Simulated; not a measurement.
Records of electronic-structure calculations.

```
! title: Mo2CO2 monolayer: relaxing the cell for a phonon run
! method: DFT PBE, scalar-relativistic, plane waves, PAW; PAW set soft_1
! program: unnamed code
! settings of one run: cutoff 420 eV, 18×18×1 k-mesh, Methfessel-Paxton occupations, smearing width 0.2 eV, PAW set soft 1
! cost: 4 runs, 1.7 min in all on 4 threads of Arm Neoverse V1, shared host (the runs of this entry)
! notes: This run has no spin polarisation, although Mo can carry a moment. Values taken over the cell’s volume include its vacuum. The program’s warnings: xc potential rough in thin density. The starting cell was built on a prototype and not taken from a measurement.
! space group after relaxation (within 0.01 Å): P-3m1
! lattice constant a: 3.093 Å
! lattice constant b: 3.093 Å
! area per atom: 1.66 Å²
CELL_PARAMETERS angstrom
3.09339 0.00000 0.00000
-1.54670 2.67896 0.00000
0.00000 0.00000 32.60000
ATOMIC_POSITIONS crystal
C 0.00000 0.00000 0.30675
Mo 0.33333 0.66667 0.34099
Mo 0.66667 0.33333 0.27250
O 0.66667 0.33333 0.37528
O 0.33333 0.66667 0.23822
```

[Logs are printed without paths, hosts, clocks, repeated set-up lines and the standing remarks that a program may print on its own settings, such as how far it seeks lower states.]

[Hosts, paths, dates, database ids (printed as entryN), source tags and the programs' standing remarks are cut or masked in the printed files.]
